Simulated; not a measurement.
# CdF2 (model cell, started as CdI2 type), mode at q = (0, -0.5, 0) of 15.3i cm⁻¹, pattern of space group no. 11: energy from the parent against largest atomic shift, fitted and tested on a withheld row

System: CdF2 (model cell, started as CdI2 type), mode at q = (0, -0.5, 0) of 15.3i cm⁻¹, pattern of space group no. 11, 2 Cd and 4 F in the cell. Cell as run: a = 3.454, b = 3.904, c = 5.983 Å, angles 90.0, 90.0, 90.0°, 6 atoms. From the study “CdF2 (model cell, started as CdI2 type): a soft mode frozen in”.

Method: DFT LDA, scalar-relativistic, plane waves, PAW. Settings shared by all rows: cutoff 420 eV. How so shallow a well moves with the k mesh was not tested. Each path keeps the symmetry of its pattern, so a lower phase may lie along a pattern not tried. The q mesh stands for a supercell only 6.9 Å across, so branches between the solved wavevectors are rough. The starting cell was built on a prototype and not taken from a measurement, so the phase need not exist.

Computed values, one withheld:

```
largest atomic shift (Å)  energy from the parent (meV/atom)
                       0                               0.00
                    0.04                              -0.03
                    0.08                              -0.10
                    0.14                              -0.19
                    0.22                                  ?
                    0.32                               2.05
                    0.45                              10.09
```

**Question.** Fit the rows given and predict the energy from the parent at largest atomic shift = 0.22 Å.

**Law.** Measured from the parent, where it is zero, the energy is expanded in even powers of the amplitude, as for a mode whose two signs are alike. In symbols, E = c2 u² + c4 u⁴ + c6 u⁶, with energy from the parent in meV/atom.

**Fit.** Least squares on 5 rows gives c2 = -17.5377, c4 = 401.677 and c6 = -340.797.

```
largest atomic shift (Å)  computed     fit  computed − fit
                    0.04     -0.03  -0.027          -0.003
                    0.08     -0.10  -0.096          -0.004
                    0.14     -0.19  -0.192           0.002
                    0.32      2.05   2.050           0.000
                    0.45     10.09  10.090           0.000
```

The quadratic term is negative, so the parent is unstable along this mode; the fit's minimum lies at u = 0.15 Å, 0.195 meV/atom down.

**Prediction.** At largest atomic shift = 0.22 Å the law predicts 0.053 meV/atom. The computed value is 0.06 meV/atom, within one unit of its last digit of the prediction. The row lies between fitted rows, so this is an interpolation. The miss is of the size of the rounding of the printed values.

Wall times in the study that this comes from, which may hold more runs than are used here (LDA, CdF2, cutoff 420 eV), all on 4 threads of Arm Neoverse V2, shared host:

| run | atoms | k-mesh | q-mesh | runs | wall time |
| --- | --- | --- | --- | --- | --- |
| SCF | 3 | 6×6×4 | – | 1 | 0.9 s |
| cell relaxation | 3 | 9×9×4 | – | 1 | 8.9 s |
| cell relaxation | 3 | 9×9×6 | – | 1 | 5.1 s |
| cell relaxation | 3 | 9×9×8 | – | 1 | 5.3 s |
| DFPT phonons and Raman tensors | 3 | 9×9×8 | – | 1 | 6.5 min |
| DFPT phonons | 3 | 10×10×8 | 2×2×2 | 1 | 76 s |
| SCF | 6 | 6×6×4 | – | 7 | 2 to 2.4 s each |

[Logs are printed without paths, hosts, clocks, repeated set-up lines and the standing remarks that a program may print on its own settings, such as how far it seeks lower states.]

[Hosts, paths, dates, database ids (printed as entryN), source tags and the programs' standing remarks are cut or masked in the printed files.]
